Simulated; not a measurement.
# The stack of 1T-BiSCl under In2Se2, upper layer turned by 180° between two gates, part 2 of 2

Aim: charge, voltage and capacitance of the stack of 1T-BiSCl under In2Se2, upper layer turned by 180° in a field-effect set-up.

Plane-wave DFT, PBE-D3(BJ), built-in PAW.

So far. Step 10 (Gated layer, added electrons 6×10¹³ per cm²): Against the uncharged case this takes +3.25 V.

## Step 12: Relaxing the charged layer, added electrons 6×10¹³ per cm²

This step: plane-wave DFT, PBE-D3(BJ), built-in PAW.

The charge changes the bonds and the gates pull on the outer atoms, so the atoms are relaxed, with one height held.

input.yaml

```yaml
crystal:
  lattice:
    - [4.0258481917, 0.0, 0.0]
    - [-2.0129240959, 3.4864868058, 0.0]
    - [0.0, 0.0, 52.4940077717]
  atoms:
    - { symbol: Cl, position: [0.6666666667, 0.3333333333, 0.3905207636] }
    - { symbol: Bi, position: [0.0, 0.0, 0.4242228542] }
    - { symbol: S, position: [0.3333333333, 0.6666666667, 0.4514978463] }
    - { symbol: Se, position: [0.0, 0.0, 0.5069806432] }
    - { symbol: In, position: [0.3333333333, 0.6666666667, 0.5315708984] }
    - { symbol: In, position: [0.3333333333, 0.6666666667, 0.5848040263] }
    - { symbol: Se, position: [0.0, 0.0, 0.6094792364] }
  periodic: [true, true, false]
  symmetry: { detect: true }
total_charge: -0.084216
kpoints:
  mp_grid: { grid: [18, 18, 1] }
hamiltonian:
  xc: pbe
  dispersion: d3bj
scf:
  occupations: { method: fermi_dirac, width: 0.05 }
  convergence: { dr2_threshold: 1.0e-09 }
relax:
  f_tol: 0.003
  max_steps: 50
  constraints: [{ site: 3, fix: z }]
external_charges:
  - { charge: 0, barrier: 10, axis: 3, height: 35.494, sigma: 0.25 }
  - { charge: 0.042108, axis: 3, height: 36.994, sigma: 0.5 }
  - { charge: 0, barrier: 10, axis: 3, height: 17.0, sigma: 0.25 }
  - { charge: 0.042108, axis: 3, height: 15.5, sigma: 0.5 }
output:
  write_potential: true
  write_density: true
  volumetric_format: npy
```

Run with:

```console
$ dft run input.yaml --threads 4 --pin off --max-ram 12288MiB --backend cpu --events-out ev --progress --plain --runs-dir out
```

The job ended after 3.8 min (4 threads of Arm Neoverse V1, shared host; peak memory 1.8 GiB).

Step by step:

```csv
step,energy less that of the first step (eV),largest force component (eV/Å)
1,0.0000,0.1104
2,0.0009,0.1141
3,-0.0013,0.0048
4,-0.0013,0.0045
5,-0.0013,0.0003
```

Relaxation step 2 was tried and not accepted.

The run keeps the 6 symmetry operations that it works with, so distortions that break them were not tested.

The atoms that moved most (Å):

```csv
atom,dx,dy,dz,length
Cl1,0.000,0.000,-0.018,0.018
S3,0.000,0.000,-0.012,0.012
In5,0.000,0.000,-0.010,0.010
In6,0.000,0.000,-0.008,0.008
```

Final coordinates:

```xyz
7
Lattice="4.0258 0.0000 0.0000 -2.0129 3.4865 0.0000 0.0000 0.0000 52.4940" Properties=species:S:1:pos:R:3
Cl    2.0129    1.1622   20.4820
Bi    0.0000    0.0000   22.2647
S     0.0000    2.3243   23.6892
Se    0.0000    0.0000   26.6134
In    0.0000    2.3243   27.8946
In    0.0000    2.3243   30.6912
Se    0.0000    0.0000   31.9979
```

This step gave:

```
energy at zero smearing                                                             : -36518.0235 eV
potential beyond the upper barrier and gate, less the barrier, from the Fermi level : 1.943 eV
```

The relaxation took 5 steps and lowered the energy by 0.0013 eV; the largest force on the free atoms ends at 2.9e-4 eV/Å.

## Step 13: Relaxing the charged layer, added electrons 2×10¹³ per cm²

input.yaml: that of step 12 with these lines changed.

```diff
@@ -15,3 +15,3 @@
   symmetry: { detect: true }
-total_charge: -0.084216
+total_charge: -0.028072
 kpoints:
@@ -30,5 +30,5 @@
   - { charge: 0, barrier: 10, axis: 3, height: 35.494, sigma: 0.25 }
-  - { charge: 0.042108, axis: 3, height: 36.994, sigma: 0.5 }
+  - { charge: 0.014036, axis: 3, height: 36.994, sigma: 0.5 }
   - { charge: 0, barrier: 10, axis: 3, height: 17.0, sigma: 0.25 }
-  - { charge: 0.042108, axis: 3, height: 15.5, sigma: 0.5 }
+  - { charge: 0.014036, axis: 3, height: 15.5, sigma: 0.5 }
 output:
```

Elapsed: 2.7 min, on 4 threads; peak memory 1.8 GiB; 11 min of CPU time.

Relaxation path:

```csv
step,energy less that of the first step (eV),largest force component (eV/Å)
1,0.0000,0.0287
2,0.0002,0.0472
3,-0.0002,0.0012
```

Relaxation step 2 was tried and not accepted.

Forces are held to the 6 operations that the run works with; a distortion that breaks them can't arise in this run.

The relaxed structure:

```xyz
7
Lattice="4.0258 0.0000 0.0000 -2.0129 3.4865 0.0000 0.0000 0.0000 52.4940" Properties=species:S:1:pos:R:3
Cl    2.0129    1.1622   20.5046
Bi    0.0000    0.0000   22.2761
S     0.0000    2.3243   23.7053
Se    0.0000    0.0000   26.6134
In    0.0000    2.3243   27.8994
In    0.0000    2.3243   30.6930
Se    0.0000    0.0000   31.9918
```

Numbers from this step:

| Quantity | Value |
| --- | --- |
| energy at zero smearing | -36517.8463 eV |
| potential beyond the upper barrier and gate, less the barrier, from the Fermi level | 3.781 eV |

The relaxation took 3 steps and lowered the energy by 1.6e-4 eV; the largest force on the free atoms ends at 0.0012 eV/Å.

## Step 14: A changed input

A run with a changed input: it repeats the earlier run at -1 × 10¹³ added electrons per cm² with kpoints.mp_grid.grid from [42, 42, 1] to [28, 28, 1].

input.yaml, the sections that differ from step 13:

```yaml
total_charge: 0.014036
kpoints:
  mp_grid: { grid: [28, 28, 1] }
scf:
  occupations: { method: fermi_dirac, width: 0.02585 }
  convergence: { dr2_threshold: 1.0e-10 }
output:
  forces: true
  eigenvalues: true
  write_potential: true
  write_density: true
  volumetric_format: npy
external_charges:
  - { charge: 0, barrier: 10, axis: 3, height: 35.494, sigma: 0.25 }
  - { charge: -0.007018, axis: 3, height: 36.994, sigma: 0.5 }
  - { charge: 0, barrier: 10, axis: 3, height: 17.0, sigma: 0.25 }
  - { charge: -0.007018, axis: 3, height: 15.5, sigma: 0.5 }
# crystal, hamiltonian: as in step 13
# relax: removed
```

The job ended after 2.8 min (4 threads; peak memory 2.6 GiB).

```csv
quantity,this run,earlier run,difference
"potential beyond the upper barrier and gate, less the barrier, from the Fermi level (eV)",6.078,6.078,0
```

Nothing in the table moves by 0.01 in its unit. The run took 16 SCF cycles against 15.

The change did no harm here.

## Step 15: Varying the input

This step: plane-wave DFT, PBE-D3(BJ), built-in PAW, but for the change named below.

Another changed input: it repeats the earlier run at -1 × 10¹³ added electrons per cm² with basis.ecutwfc to 250 eV, hamiltonian.xc from pbe to pbesol and scf.algorithm to density_mixing.

input.yaml: that of step 14 with these lines changed.

```diff
@@ -17,5 +17,5 @@
 kpoints:
-  mp_grid: { grid: [28, 28, 1] }
+  mp_grid: { grid: [42, 42, 1] }
 hamiltonian:
-  xc: pbe
+  xc: pbesol
   dispersion: d3bj
@@ -24,2 +24,3 @@
   convergence: { dr2_threshold: 1.0e-10 }
+  algorithm: density_mixing
 output:
@@ -35 +36,3 @@
   - { charge: -0.007018, axis: 3, height: 15.5, sigma: 0.5 }
+basis:
+  ecutwfc: "250 eV"
```

It took 3.1 min on 4 threads; peak memory 2.2 GiB.

```csv
quantity,this run,earlier run,difference
"potential beyond the upper barrier and gate, less the barrier, from the Fermi level (eV)",6.147,6.078,0.070
```

It moves by +0.0695 eV.

The change shows in the results, which are not taken further.

## Step 16: Results

| Quantity | Value |
| --- | --- |
| gap with uncharged gates | 0.980 eV |
| gate voltage at 11×10¹³ holes per cm² | -4.92 V |
| gate voltage at 6×10¹³ electrons per cm² | +3.25 V |
| total capacitance near 9×10¹³ holes per cm² | 3.97 µF/cm² |

Putting 11×10¹³ holes per cm² on the layer takes -4.92 V on the gates; how far the Fermi level moves against the bands is taken for single layers without spin and with an even electron count alone. Between the first holes and the first electrons the voltage runs over 2.32 V: the drop across the plates for that charge, plus the way of the Fermi level through the region of the 0.98 eV gap. The zero of the voltage lies where the smearing puts the uncharged Fermi level. Plates 5 Å apart on both sides would give 3.54 µF/cm² in vacuum; the computed total runs from 1.8 to 3.98 µF/cm². A value over that of the plates means that the screening charge has its centre outside the outer atoms; a low density of states works the other way. Few carriers sample few k-points, so the slopes at the lowest densities depend on the mesh and on the temperature. The gates are charged sheets behind model barriers, not atoms. Spin-orbit coupling is left out, which matters for the bands of elements this heavy.

[Logs are printed without paths, hosts, clocks, repeated set-up lines and the standing remarks that a program may print on its own settings, such as how far it seeks lower states.]

[Hosts, paths, dates, database ids (printed as entryN), source tags and the programs' standing remarks are cut or masked in the printed files.]

[Maps of the electrostatic potential energy from the program leave out the sawtooth potential of an applied field or a dipole correction, so their vacuum need not be flat; planar profiles and work functions include it.]
